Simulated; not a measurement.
# Te3As2 (quintuple layer): the gap up the ladder of methods, part 2 of 2

Aim: the gap of Te3As2 (quintuple layer) at several levels of theory on one structure, with the time that each takes.

Density functionals, hybrids and G0W0, plane waves, PAW. Known limits of the many-body steps: finite bands, screening cutoff and k mesh; no spin-orbit coupling in G0W0; screening cutoff under 40 eV in some runs.

So far. Step 5 (PBE0 on the 3×3×1 mesh): Over mesh and listed points the gap is 1.305 eV, from k = (0.100, 0.100, 0.000) to k = (0.100, 0.000, 0.000). The least direct gap found is 1.361 eV, at k = (0.100, 0.000, 0.000). On the 3×3×1 mesh alone the same run gives 2.355 eV, so that mesh misses an edge of PBE0: 2.355 − 1.305 = +1.050 eV. PBE0 against HSE06: 1.305 − 0.998 = +0.307 eV, with the same mesh, files and cutoff, and both edges at the same k points.

In doubt: masses and optical values from hybrid runs of this build are listed as unsure (step 7), which bears on the screening that GW takes from such a start.

## Step 7: G0W0@HSE06, 6×6×1 mesh, 294 empty bands, screening to 39 eV, PAW set soft_1 files

This step: G0W0 on HSE06, plane waves, PAW; PAW set soft_1.

Input file input.yaml:

```yaml
crystal:
  lattice:
    - [4.0679918065, 0.0, 0.0]
    - [-2.0339959032, 3.5229842468, 0.0]
    - [0.0, 0.0, 37.1]
  atoms:
    - { symbol: Te, position: [0.0, 0.0, 0.5] }
    - { symbol: As, position: [0.3333333333, 0.6666666667, 0.5501909022] }
    - { symbol: As, position: [0.6666666667, 0.3333333333, 0.4498090978] }
    - { symbol: Te, position: [0.6666666667, 0.3333333333, 0.5934760859] }
    - { symbol: Te, position: [0.3333333333, 0.6666666667, 0.4065239141] }
  periodic: [true, true, false]
kpoints:
  mp_grid: { grid: [6, 6, 1] }
hamiltonian:
  xc: hse06
  pseudopotentials: { kind: paw, paw: { folder: soft_1 } }
scf:
  occupations: { method: fixed }
gw:
  n_empty_bands: 294
  ecut_chi: 39.0
  qp_bands: [v2, c2]
  qp_kpoints: band_edges
  screening: { model: contour_deformation }
```

The run is started by

```
$ dft run input.yaml --threads 4 --pin off --max-ram 17510MiB --backend cpu --events-out ev --progress --plain --runs-dir out
```

Numbers of over 12 decimals in the logs are rounded to 6 here.

The program printed:

```text
[...]
Crystal: 5 atoms, lattice volume = 531.698 Å³
Basis set: ecut = 420 eV, 10407 PW (Γ)
Bands: 47, of which v1, the nominal top of the filled ones, is band 39 counted from 1 (38 counted from 0)
Symmetry: 12 space group operations
[...]
k-points: 7 of 36
[...]
SCF iter   7: F=-30652.428507 eV  HF=-30652.428535 eV  |F-HF|=2.79e-5  |Δ(HF+E_count)|=   3.46e-5  Δρ=1.17e-4  dr2=5.33e-5  ethr=3.45e-7  ⟨swp⟩=2.9  Hψ=736  notcnv=0
[...]
1    40     -3.7520   -10.3931    -2.6959   -13.4777  0.7450    -3.3593    -3.3633  root
     1    41     -3.4662   -10.9252    -2.4249   -13.7691  0.7350    -3.0422    -3.0472  root
[...]
6    38     -5.8732   -14.6791     1.1978   -13.8365  0.7315    -5.5214    -5.5181  root
     6    39     -5.8732   -14.6791     1.1978   -13.8365  0.7315    -5.5214    -5.5181  root
     6    40     -3.2803    -9.3969    -2.8915   -12.5842  0.7375    -2.9818    -2.9845  root
     6    41     -2.6232   -10.0375    -2.9990   -13.3737  0.7224    -2.2827    -2.2862  root
[key lines of the parts left out:]
Free energy (F): -30667.520174 eV
Fermi energy:    -5.295902 eV
```

Wall time 15 min (4 threads of Arm Neoverse V2, shared host); peak memory 8.7 GiB; 58 min of CPU time.

This step gave:

- bands summed: 333
- plane waves in the screening matrix: 277
- G0W0 gap over the corrected points: 1.259 eV
- k of the valence top: 0, 0.1667, 0
- k of the conduction bottom: 0, -0.5, 0
- starting gap on the mesh: 1.268 eV
- Z at the valence top: 0.7399
- Z at the conduction bottom: 0.7448
- least direct G0W0 gap over the corrected points: 1.548 eV

Over all 7 irreducible mesh points the G0W0 gap is 1.259 eV, from k = (0.000, 0.167, 0.000) to k = (0.000, -0.500, 0.000). The HSE06 gap of this run on the mesh is 1.268 eV. Other states bound it: the two that bound the G0W0 gap lie 1.339 eV apart in HSE06, so state for state the correction is 1.259 − 1.339 = −0.080 eV, while gap against gap it is 1.259 − 1.268 = −0.009 eV. G0W0@HSE06 against G0W0@PBE with 333 bands (a further run, in the table below): 1.259 − 1.104 = +0.155 eV. Mesh, set of files and cutoffs are the same, but the conduction bottom lies at another k point, so this need not be the shift of one pair of states.

## Step 8: All levels together

Each gap is the least one over the points named; times are wall times on shared hosts, not benchmarks. A G0W0 time includes the run's own self-consistent start. Runs with listed points see these and the mesh alone, so an edge that moves elsewhere is missed. Rows marked * are further runs, not shown as steps, whose inputs differ from the G0W0 step on the same start in the columns given; solver thresholds can differ too.

| level | mesh | files, cutoff | bands summed, screening | points | gap (eV) | valence top | conduction bottom | least direct gap (eV) | time |
| --- | --- | --- | --- | --- | --- | --- | --- | --- | --- |
| PBE | 6×6×1 | soft_1 PAW, 420 eV | - | mesh and path | 0.653 | (0.100, 0.100, 0.000) | (0.100, 0.000, 0.000) | 0.736 | 6.7 s |
| PBE+SOC | 6×6×1 | soft_1 PAW, 420 eV | - | mesh and path | 0.569 | (0.200, 0.000, 0.000) | Γ | 0.629 | 91 s |
| HSE06 | 3×3×1 | soft_1 PAW, 420 eV | - | mesh and listed points | 0.998 | (0.100, 0.100, 0.000) | (0.100, 0.000, 0.000) | 1.072 | 87 s |
| PBE0 | 3×3×1 | soft_1 PAW, 420 eV | - | mesh and listed points | 1.305 | (0.100, 0.100, 0.000) | (0.100, 0.000, 0.000) | 1.361 | 98 s |
| G0W0@PBE* | 6×6×1 | soft_1 PAW, 420 eV | 142, 19.5 eV | all 7 irreducible mesh points | 1.103 | (0.000, 0.167, 0.000) | (0.000, -0.500, 0.000) | 1.387 | 47 s |
| G0W0@PBE* | 6×6×1 | soft_1 PAW, 420 eV | 333, 39 eV | all 7 irreducible mesh points | 1.104 | (0.000, 0.167, 0.000) | Γ | 1.382 | 2.2 min |
| G0W0@PBE | 6×6×1 | soft_1 PAW, 420 eV | 671, 65 eV | all 7 irreducible mesh points | 1.152 | (0.000, 0.167, 0.000) | Γ | 1.421 | 8.7 min |
| G0W0@PBE* | 3×3×1 | soft_1 PAW, 420 eV | 333, 39 eV | all 3 irreducible mesh points | 1.188 | Γ | Γ | 1.188 | 28 s |
| G0W0@HSE06 | 6×6×1 | soft_1 PAW, 420 eV | 333, 39 eV | all 7 irreducible mesh points | 1.259 | (0.000, 0.167, 0.000) | (0.000, -0.500, 0.000) | 1.548 | 15 min |

## Step 9: Outcome

| Property | Result |
| --- | --- |
| PBE, over mesh and path | 0.653 eV |
| PBE+SOC, over mesh and path | 0.569 eV |
| HSE06, over mesh and listed points | 0.998 eV |
| PBE0, over mesh and listed points | 1.305 eV |
| G0W0@PBE (671 bands, 6×6×1), over all 7 irreducible mesh points | 1.152 eV |
| G0W0@HSE06, over all 7 irreducible mesh points | 1.259 eV |
| known limits | finite bands, screening cutoff and k mesh; no spin-orbit coupling in G0W0; screening cutoff under 40 eV in some runs |

The rows run from 0.569 eV (PBE+SOC) to 1.305 eV (PBE0). They differ in mesh, bands and screening cutoff of G0W0 and the points over which the gap was sought as well as in level, so only pairs that share these are like for like. PBE0 against HSE06: 1.305 − 0.998 = +0.307 eV, with the same mesh, files and cutoff, and both edges at the same k points. G0W0@PBE (671 bands, 6×6×1) moves the gap of its own start on the mesh by 1.152 − 0.850 = +0.302 eV, between the same two levels. Over mesh and path, PBE puts the valence top at k = (0.100, 0.100, 0.000) and conduction bottom at k = (0.100, 0.000, 0.000), where no G0W0 correction was computed. The G0W0 gap over the whole zone is therefore not known from this run; at its settings it can only be equal to or under the 1.152 eV found, and no correction is carried over from another point. For the start itself the gap is 0.653 eV over mesh and path and 0.850 eV on the mesh of the G0W0 run. G0W0@HSE06 moves the gap of its own start on the mesh by 1.259 − 1.268 = −0.009 eV, with other states at the edges (they lie 1.339 eV apart at the start). Over mesh and listed points, HSE06 puts the valence top at k = (0.100, 0.100, 0.000) and conduction bottom at k = (0.100, 0.000, 0.000), where no G0W0 correction was computed. The G0W0 gap over the whole zone is therefore not known from this run; at its settings it can only be equal to or under the 1.259 eV found, and no correction is carried over from another point. For the start itself the gap is 0.998 eV over mesh and listed points and 1.268 eV on the mesh of the G0W0 run, in runs that differ in mesh (3×3×1 and 6×6×1). What spin-orbit coupling does to the G0W0 levels was not computed, so no sum with the G0W0 gap is formed. For G0W0@PBE: from 142 bands and 19.5 eV to 671 bands and 65 eV the gap moves by 1.152 − 1.103 = +0.049 eV (rung by rung 1.103, 1.104, 1.152 eV); bands and screening cutoff rise together, so their parts are not told apart. The states that bound the gap change along the series, so no limit is drawn and it is not known. The other G0W0 rows are shown at one basis each (333 bands), so their distance from the limit is not known here. With the 3×3×1 mesh in place of the 6×6×1 mesh and all else as in the G0W0@PBE row with 333 bands, the gap differs by 1.188 − 1.104 = +0.084 eV, and that of the start by 1.173 − 0.850 = +0.323 eV; an edge lies at another k point, so this need not be the shift of one pair of states. The G0W0 runs are scalar-relativistic. G0W0 is shown with one set of atomic data (soft_1 PAW), so the error from the files is not known here. A screening cutoff under 40 eV is crude: G0W0@HSE06 with 333 bands at 39 eV, G0W0@PBE with 142 bands at 19.5 eV and G0W0@PBE with 333 bands at 39 eV. Failed or unusable runs of this series, left out of the table: G0W0@PBE (6×6×1 mesh, soft_1 PAW files, 420 eV, 1162 empty bands) reached its time limit after 25 min.

[Paths, hosts, dates, memory and timing lines, banners, echoed tables and standing remarks are left out of the program output.]

[Logs are printed without paths, hosts, clocks, repeated set-up lines and the standing remarks that a program may print on its own settings, such as how far it seeks lower states.]

[Runs of the session that timed out or met a known fault of the program may be left out.]

[Cells called generated may have been cut or substituted from an entry of the Crystallography Open Database or the Materials Project.]

[Hosts, paths, dates, database ids (printed as entryN), source tags and the programs' standing remarks are cut or masked in the printed files.]
